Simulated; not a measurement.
# Simulated STM of Al(100)-(2x1)-Cu surface alloy, part 2 of 4

What would an STM show on Al(100)-(2x1)-Cu surface alloy at several biases?

Plane-wave DFT, PBE-D3(BJ), built-in PAW (the session's first sound run).

So far, work function, upper face (eV): step 2 (relaxation) 4.40.

## (3) Band densities for the images

This step: plane-wave DFT, PBE-D3(BJ), built-in PAW; Tersoff-Hamann images.

In the Tersoff-Hamann model the current follows the density of the states between the Fermi level and the bias, at the tip's place. That density is a faint tail, so the mesh is dense, empty bands are added and converged tightly, and narrow windows give the spectrum.

The input, input.yaml:

```yaml
crystal:
  lattice:
    - [5.7275649276, 0.0, 0.0]
    - [0.0, 2.8637824638, 0.0]
    - [0.0, 0.0, 23.551]
  atoms:
    - { symbol: Al, position: [0.25, 0.5, 0.3609188569] }
    - { symbol: Al, position: [0.75, 0.5, 0.3609188569] }
    - { symbol: Al, position: [0.0, 0.0, 0.446902467] }
    - { symbol: Al, position: [0.5, 0.0, 0.446902467] }
    - { symbol: Al, position: [0.2441845787, 0.5, 0.5354228688] }
    - { symbol: Al, position: [0.7558154213, 0.5, 0.5354228688] }
    - { symbol: Al, position: [0.0, 0.0, 0.6216422204] }
    - { symbol: Cu, position: [0.5, 0.0, 0.5984044488] }
kpoints:
  mp_grid: { grid: [10, 20, 1] }
hamiltonian:
  xc: pbe
  dispersion: d3bj
scf:
  occupations: { method: fermi_dirac, width: 0.05 }
  convergence: { dr2_threshold: 1.0e-09 }
  n_extra_bands: 18
efield:
  axis: 3
  dipole_correction: true
  ramp_position: 0.97
  ramp_width: 0.06
output:
  band_densities:
    - { e_range: [-0.05, 0] }
    - { e_range: [-0.4, 0] }
    - { e_range: [-1.2, 0] }
    - { e_range: [0, 0.05] }
    - { e_range: [0, 0.4] }
    - { e_range: [0, 1.2] }
    - { e_range: [-2.0, -1.8] }
    - { e_range: [-1.8, -1.6] }
    - { e_range: [-1.6, -1.4] }
    - { e_range: [-1.4, -1.2] }
    - { e_range: [-1.2, -1.0] }
    - { e_range: [-1.0, -0.8] }
    - { e_range: [-0.8, -0.6] }
    - { e_range: [-0.6, -0.4] }
    - { e_range: [-0.4, -0.2] }
    - { e_range: [-0.2, 0.0] }
    - { e_range: [0.0, 0.2] }
    - { e_range: [0.2, 0.4] }
    - { e_range: [0.4, 0.6] }
    - { e_range: [0.6, 0.8] }
    - { e_range: [0.8, 1.0] }
    - { e_range: [1.0, 1.2] }
    - { e_range: [1.2, 1.4] }
    - { e_range: [1.4, 1.6] }
    - { e_range: [1.6, 1.8] }
    - { e_range: [1.8, 2.0] }
  band_residual_tolerance: 0.0001
  dos: { projected: true, e_range: [-5, 4] }
  write_potential: true
  write_density: true
  volumetric_format: npy
```

Command:

```bash
dft run input.yaml --threads 2 --pin off --max-ram 3072MiB --backend cpu --events-out ev --progress --plain --runs-dir out
```

Numbers of over 12 decimals in the logs are rounded to 6 here.

Log:

```text
[...]
Crystal: 8 atoms, lattice volume = 386.295 Å³
Basis set: ecut = 420 eV, 7573 PW (Γ)
Bands: 38, of which v1, the nominal top of the filled ones, is band 20 counted from 1 (19 counted from 0)
Symmetry: 4 space group operations
[...]
k-points: 66 of 200
[...]
SCF iter   1: F=—  HF=-10387.712843 eV  |F-HF|=—  |Δ(HF+E_count)|=         —  Δρ=1.93e-3  dr2=2.21e-1  ethr=1.77e-3  p=-0.018 e·Å  D=-8.36e-3 V/Å  ΔV_dip=0.20 eV  dr2_dipole=7.50e-2  V_vac-E_F(+/−)=4.35/4.15 eV  ⟨swp⟩=8.4  Hψ=14274  notcnv=0  defer=300
[...]
SCF iter   9: F=-10387.705798 eV  HF=-10387.705798 eV  |F-HF|=1.37e-9  |Δ(HF+E_count)|=   6.38e-9  Δρ=1.91e-7  dr2=1.80e-10  ethr=2.50e-12  p=-0.005 e·Å  D=-2.21e-3 V/Å  ΔV_dip=0.05 eV  dr2_dipole=7.23e-13  V_vac-E_F(+/−)=4.39/4.34 eV  ⟨swp⟩=25.8  Hψ=17619  notcnv=0
SCF 1 converged in 9 iterations: F = -10387.705798 eV  dr2 = 1.80e-10
[...]
SCF converged after 9 iterations
Free energy (F): -10387.705798 eV
[...]
Internal energy: -10387.676982 eV  (E = F + TS)
E sigma→0 (E₀):  -10387.691390 eV
Entropy (-TS):   -0.028816 eV (-3.602 meV/atom)
Fermi energy:    0.021359 eV
Dipole field:    D = -0.002214 V/Å  (p = -0.004726 e·Å, saw-weighted, corrected)
Work function:   Φ+ = 4.3912 eV   Φ− = 4.3391 eV
[...]
--- Band table (eV; the first three rows and the last of 66) ---
  k-point 0: bands = [... 16 lower, -2.7871, -2.2651, -1.7578, -1.2718, 0.6455, 1.0689, 1.8294, 3.3424, ... 14 higher]
  k-point 1: bands = [... 16 lower, -2.7842, -2.2047, -1.7227, -1.2314, 0.6870, 1.1140, 1.8695, 3.3889, ... 14 higher]
  k-point 2: bands = [... 16 lower, -2.7672, -2.0399, -1.6170, -1.1100, 0.8111, 1.2478, 1.9853, 3.4603, ... 14 higher]
  k-point 65: bands = [... 16 lower, -2.1243, -1.4069, -1.3292, -0.8616, -0.2939, 1.1300, 1.4708, 1.9656, ... 14 higher]
--- Band densities, each state counted as filled ---
  window                                       electrons  max residual (eV)  cut levels
  e_range: [-0.05, 0]                           0.200000             8.8e-6           0
  e_range: [-0.4, 0]                            1.470000             8.8e-6           0
  e_range: [-1.2, 0]                            4.350000             8.8e-6           0
  e_range: [0, 0.05]                            0.160000             1.1e-5           0
  e_range: [0, 0.4]                             1.340000             4.9e-5           0
  e_range: [0, 1.2]                             4.240000             4.9e-5           0
  e_range: [-2, -1.8]                           0.390000             5.1e-6           0
  e_range: [-1.8, -1.6]                         0.800000             5.0e-6           0
  e_range: [-1.6, -1.4]                         0.730000             5.6e-6           0
  e_range: [-1.4, -1.2]                         0.720000             5.5e-6           0
  e_range: [-1.2, -1]                           0.620000             5.3e-6           0
  e_range: [-1, -0.8]                           0.760000             5.5e-6           0
  e_range: [-0.8, -0.6]                         0.780000             5.6e-6           0
  e_range: [-0.6, -0.4]                         0.720000             4.8e-6           0
  e_range: [-0.4, -0.2]                         0.710000             5.9e-6           0
  e_range: [-0.2, 0]                            0.760000             8.8e-6           0
  e_range: [0, 0.2]                             0.600000             4.6e-5           0
  e_range: [0.2, 0.4]                           0.740000             4.9e-5           0
  e_range: [0.4, 0.6]                           0.630000             3.4e-5           0
  e_range: [0.6, 0.8]                           0.710000             3.5e-5           0
  e_range: [0.8, 1]                             0.740000             3.3e-5           0
  e_range: [1, 1.2]                             0.820000             3.4e-5           0
  e_range: [1.2, 1.4]                           0.900000             3.4e-5           0
  e_range: [1.4, 1.6]                           0.750000             3.1e-5           0
  e_range: [1.6, 1.8]                           0.580000             3.4e-5           0
  e_range: [1.8, 2]                             0.660000             2.5e-5           0
```

Wall time 2 min (2 threads of Arm Neoverse N1, shared host); peak memory 1.3 GiB; 3.9 min of CPU time.

This step gave:

* energy at zero smearing: -10387.6914 eV
* work function, upper face: 4.391 eV
* work function, lower face: 4.339 eV
* dipole along the normal: -0.004726 e·Å
* decay constant at -0.05 V: 1.240 Å⁻¹
* decay constant at -0.4 V: 1.204 Å⁻¹
* decay constant at -1.2 V: 1.202 Å⁻¹
* decay constant at +0.05 V: 1.142 Å⁻¹
* decay constant at +0.4 V: 1.171 Å⁻¹
* decay constant at +1.2 V: 1.170 Å⁻¹
* step between the vacuum levels: 0.05214 eV

Tip height over the top atom over a1 and a2. Constant current at the density 2.203e-07 e/Å^3, sample bias +0.05 V.

Ten even steps from '0' (4.05 Å) to '9' (4.72 Å):
```
99987653100013567899
99987653100013567899
99987653100013567899
99987653100013567899
99987653100013567899
99987653100013567899
99987653100013567899
99987653100013567899
99987653100013567899
99987653100013567899
99987653100013567899
99987653100013567899
99987653100013567899
99987653100013567899
99987653100013567899
99987653100013567899
99987653100013567899
99987653100013567899
99987653100013567899
99987653100013567899
```
Columns: a1 from 0 to 0.95; rows upwards: a2 from 0 to 0.95.

Tip height over the top atom over a1 and a2. Constant current at the density 2.853e-06 e/Å^3, sample bias +0.4 V.

Values in Å, 12 rows by 16 columns, each cell a mean:
```
4.58 4.57 4.56 4.53 4.50 4.47 4.44 4.43 4.42 4.43 4.45 4.47 4.51 4.54 4.56 4.57
4.58 4.57 4.55 4.53 4.50 4.47 4.44 4.43 4.42 4.43 4.45 4.47 4.50 4.53 4.56 4.57
4.57 4.57 4.55 4.52 4.49 4.46 4.44 4.42 4.42 4.42 4.44 4.47 4.50 4.53 4.55 4.57
4.57 4.56 4.54 4.52 4.49 4.46 4.43 4.42 4.41 4.42 4.44 4.46 4.50 4.52 4.55 4.56
4.57 4.56 4.54 4.52 4.48 4.45 4.43 4.42 4.41 4.42 4.43 4.46 4.49 4.52 4.54 4.56
4.56 4.56 4.54 4.51 4.48 4.45 4.43 4.41 4.41 4.42 4.43 4.46 4.49 4.52 4.54 4.56
4.56 4.56 4.54 4.52 4.48 4.45 4.43 4.41 4.41 4.42 4.43 4.46 4.49 4.52 4.54 4.56
4.57 4.56 4.54 4.52 4.49 4.46 4.43 4.42 4.41 4.42 4.44 4.46 4.49 4.52 4.55 4.56
4.57 4.56 4.55 4.52 4.49 4.46 4.44 4.42 4.41 4.42 4.44 4.46 4.50 4.53 4.55 4.57
4.58 4.57 4.55 4.53 4.49 4.46 4.44 4.42 4.42 4.43 4.44 4.47 4.50 4.53 4.56 4.57
4.58 4.57 4.56 4.53 4.50 4.47 4.44 4.43 4.42 4.43 4.45 4.47 4.51 4.54 4.56 4.57
4.58 4.57 4.56 4.53 4.50 4.47 4.44 4.43 4.42 4.43 4.45 4.47 4.51 4.54 4.56 4.58
```
Columns: a1 from 0 to 0.95; rows upwards: a2 from 0 to 0.95.

Tip height over the top atom over a1 and a2. Constant current at the density 1.741e-07 e/Å^3, sample bias -0.05 V.

Ten even steps from '0' (4.08 Å) to '9' (4.71 Å):
```
99987653210123567899
99987653210123567899
99987643210123467899
99987643100013467899
99987643100013467899
99987643100013467899
99987643100013467899
99987643100013467899
99987643100013467899
99987643100013467899
99987643100013467899
99987643100013467899
99987643100013467899
99987643100013467899
99987643100013467899
99987643100013467899
99987643210123467899
99987653210123567899
99987653210123567899
99987653210123567899
```
Columns: a1 from 0 to 0.95; rows upwards: a2 from 0 to 0.95.

Tip height over the top atom over a1 and a2. Constant current at the density 3.475e-04 e/Å^3, sample bias -1.2 V.

Ten even steps from '0' (2.51 Å) to '9' (3.27 Å):
```
99987643211123467899
99987643110113467899
99987542110112457899
99987542100012457899
99887542100012457889
99886542100012456889
99876532100012356789
99876532100012356789
99876532000002356789
99876532000002356789
99876532000002356789
99876532100012356789
99876532100012356789
99886542100012456889
99887542100012457889
99987542100012457899
99987542110112457899
99987643110113467899
99987643211123467899
99987643211123467899
```
Columns: a1 from 0 to 0.95; rows upwards: a2 from 0 to 0.95.

Density over a1 and a2. Constant height 4.5 Å over the top atom, sample bias +0.05 V.

Values in units of 1e-7 e/Å³, 12 rows by 16 columns, each cell a mean:
```
3.7 3.5 3.2 2.7 2.1 1.6 1.2 0.9 0.8 1.0 1.2 1.6 2.2 2.8 3.3 3.6
3.7 3.5 3.2 2.7 2.1 1.6 1.2 0.9 0.9 1.0 1.2 1.6 2.2 2.8 3.2 3.6
3.7 3.5 3.2 2.7 2.1 1.6 1.2 0.9 0.9 1.0 1.2 1.6 2.2 2.8 3.2 3.6
3.7 3.5 3.1 2.7 2.1 1.6 1.2 0.9 0.9 1.0 1.2 1.6 2.2 2.8 3.2 3.5
3.6 3.5 3.1 2.7 2.0 1.6 1.2 0.9 0.9 1.0 1.2 1.6 2.2 2.7 3.2 3.5
3.6 3.5 3.1 2.7 2.0 1.6 1.2 0.9 0.9 1.0 1.2 1.6 2.2 2.7 3.2 3.5
3.6 3.5 3.1 2.7 2.0 1.6 1.2 0.9 0.9 1.0 1.2 1.6 2.2 2.7 3.2 3.5
3.7 3.5 3.1 2.7 2.0 1.6 1.2 0.9 0.9 1.0 1.2 1.6 2.2 2.7 3.2 3.5
3.7 3.5 3.2 2.7 2.1 1.6 1.2 0.9 0.9 1.0 1.2 1.6 2.2 2.8 3.2 3.6
3.7 3.5 3.2 2.7 2.1 1.6 1.2 0.9 0.9 1.0 1.2 1.6 2.2 2.8 3.2 3.6
3.7 3.5 3.2 2.7 2.1 1.6 1.2 0.9 0.8 1.0 1.2 1.6 2.2 2.8 3.3 3.6
3.7 3.5 3.2 2.7 2.1 1.6 1.2 0.9 0.8 1.0 1.2 1.6 2.2 2.8 3.3 3.6
```
Columns: a1 from 0 to 0.95; rows upwards: a2 from 0 to 0.95.

Local density of states 4 A over the top atom against energy, zero at the Fermi level; values in e/(Å³ eV):

```tsv
energy (eV)	mean over the cell	over Cu (atom 8)	over Al (atom 7)
-1.90	2.4e-6	2.6e-6	2.4e-6
-1.70	6.3e-6	4.4e-6	9.5e-6
-1.50	1.3e-5	5.1e-6	2.3e-5
-1.30	2.4e-5	1.1e-5	4.2e-5
-1.10	2.1e-5	9.1e-6	3.7e-5
-0.90	2.4e-5	1.3e-5	4.0e-5
-0.70	4.4e-5	2.0e-5	7.6e-5
-0.50	2.7e-5	1.6e-5	4.1e-5
-0.30	2.2e-5	1.1e-5	3.6e-5
-0.10	2.6e-5	1.3e-5	4.3e-5
-0.03	1.2e-5	4.6e-6	2.3e-5
0.03	1.4e-5	4.9e-6	2.5e-5
0.10	1.9e-5	1.5e-5	2.5e-5
0.30	2.7e-5	2.2e-5	3.6e-5
0.50	3.3e-5	3.4e-5	3.6e-5
0.70	3.4e-5	3.1e-5	4.3e-5
0.90	2.6e-5	2.2e-5	3.3e-5
1.10	4.1e-5	4.1e-5	5.8e-5
1.30	3.3e-5	2.7e-5	5.2e-5
1.50	5.9e-5	2.1e-5	1.2e-4
1.70	4.8e-5	2.9e-5	8.9e-5
1.90	1.8e-4	1.1e-4	2.7e-4
```

States from 0 to 1.2 eV. The planar mean of the window's density by height over the top atom:

```tsv
height over the top atom (Å)	planar mean of the window's density (e/Å³)
1.50	0.00871
1.75	0.00540
2.00	0.00324
2.25	0.00190
2.50	0.00111
2.75	6.4e-4
3.00	3.6e-4
3.25	2.1e-4
3.50	1.2e-4
3.75	6.5e-5
4.00	3.6e-5
4.25	2.0e-5
4.50	1.1e-5
4.75	6.1e-6
5.00	3.4e-6
5.25	1.9e-6
5.50	1.0e-6
5.75	5.7e-7
6.00	3.1e-7
6.25	1.7e-7
6.50	9.6e-8
6.75	5.3e-8
7.00	3.0e-8
```

Projected DOS per atom over height of the atomic layer and energy from the Fermi level. Layers: Al2 Al2 Al2 Cu Al from below.

Ten even steps from '0' (0.2 states/eV) to '9' (7.6 states/eV), each cell a mean:
```
00000
00000
00000
00000
00000
00000
00000
00000
00000
00000
00000
00000
00000
00000
00000
00010
00070
00090
00060
00020
00000
00000
```
Columns: height of the atomic layer (Å) from 8.5 to 14.6 (not evenly spaced); rows upwards: energy from the Fermi level (eV) from -4.97 to 3.92.

Band density in the ca plane at fractional y = 0.000, with atoms of Al and Cu within 0.2 Å of it.

Ten steps, logarithmic in the rise over the least value, from '0' (0.00 × 1e-2 Å⁻³) to '9' (3.00 × 1e-2 Å⁻³), each cell a mean:
```
00000001223343223443334432123321000000000000
00000011233444334444444333233211000000000000
00000112233444433334444332222210000000000000
00000122333444333334443322221100000000000000
00001122333344333344433222221100000000000000
00001122223344333444332344321100000000000000
00001122223343223544322688532100000000000000
00001122223343223544322799532100000000000000
00001122223344323444322466432100000000000000
00001122333344333444432233321100000000000000
00000122333444333334443222221100000000000000
00000112333444433334443322222110000000000000
00000012233444433334444333233210000000000000
00000011233444323443344432233321000000000000
00000001223343223443334432123321000000000000
```
Columns run along c (16.0 Å, from fractional 0.23 to 0.91 of the cell), rows up along a (5.7 Å). Atoms in or near the plane, at fractional coordinates: Al at (0.45, 0.00), Al at (0.45, 0.50), Al at (0.62, 0.00), Cu at (0.60, 0.50).

Band density in the ca plane at fractional y = 0.000, with atoms of Al and Cu within 0.2 Å of it.

Values in units of 1e-2 Å⁻³, 8 rows by 16 columns, each cell a mean:
```
0.0 0.1 0.5 0.6 1.2 0.8 1.3 0.8 1.0 0.7 1.3 0.3 0.0 0.0 0.0 0.0
0.0 0.2 0.7 1.0 1.2 1.2 1.1 1.0 0.8 0.9 0.7 0.2 0.0 0.0 0.0 0.0
0.0 0.1 0.7 0.9 1.2 1.3 1.2 0.9 0.7 0.9 0.4 0.1 0.0 0.0 0.0 0.0
0.0 0.1 0.4 0.6 1.1 0.6 1.3 0.6 4.4 5.2 0.4 0.1 0.0 0.0 0.0 0.0
0.0 0.1 0.5 0.7 1.1 0.8 1.3 0.7 2.6 3.2 0.4 0.1 0.0 0.0 0.0 0.0
0.0 0.2 0.7 1.0 1.1 1.2 1.1 1.0 0.7 0.8 0.4 0.1 0.0 0.0 0.0 0.0
0.0 0.2 0.6 0.9 1.2 1.2 1.2 1.0 0.9 1.0 0.9 0.2 0.0 0.0 0.0 0.0
0.0 0.1 0.4 0.6 1.1 0.6 1.3 0.7 1.0 0.5 1.4 0.3 0.0 0.0 0.0 0.0
```
Columns run along c (16.0 Å, from fractional 0.23 to 0.91 of the cell), rows up along a (5.7 Å). Atoms in or near the plane, at fractional coordinates: Al at (0.45, 0.00), Al at (0.45, 0.50), Al at (0.62, 0.00), Cu at (0.60, 0.50).

Band density in the ca plane at fractional y = 0.000, with atoms of Al and Cu within 0.2 Å of it.

Ten steps, logarithmic in the rise over the least value, from '0' (0.00 Å⁻³) to '9' (0.69 Å⁻³), each cell a mean:
```
00001122222333223332223332234432100000000000
00001123333333333333333333344321000000000000
00001223333333333333333333343321000000000000
00001233333333333333333333332210000000000000
00001223333333333333333333332110000000000000
00001123333333333333222355432100000000000000
00001122222333223332222698432100000000000000
00001122222332112332222699532100000000000000
00001122222333223332222476432100000000000000
00001223333333333333332334332110000000000000
00001233333333333333333333332110000000000000
00001233333333333333333333333211000000000000
00001223333333333333333333344321000000000000
00001122223333223432233333344431100000000000
00001122222332113332223332234432100000000000
```
Columns run along c (16.0 Å, from fractional 0.23 to 0.91 of the cell), rows up along a (5.7 Å). Atoms in or near the plane, at fractional coordinates: Al at (0.45, 0.00), Al at (0.45, 0.50), Al at (0.62, 0.00), Cu at (0.60, 0.50).

By hand: a state at energy E under a flat barrier decays with κ = 0.512 √(barrier in eV) Å⁻¹. For the window at +0.05 V the mean barrier is 4.39 − (+0.03) = 4.37 eV, so κ = 1.07 Å⁻¹ for states at the zone centre; the fit gives 1.14 Å⁻¹. It is larger, as for states with momentum along the surface, which decay faster.

Over the biases and setpoints the corrugation runs from 0.11 to 0.86 Å.

(Continued in part 3 of 4.)

[Logs are printed without paths, hosts, clocks, repeated set-up lines and the standing remarks that a program may print on its own settings, such as how far it seeks lower states.]

[Hosts, paths, dates, database ids (printed as entryN), source tags and the programs' standing remarks are cut or masked in the printed files.]
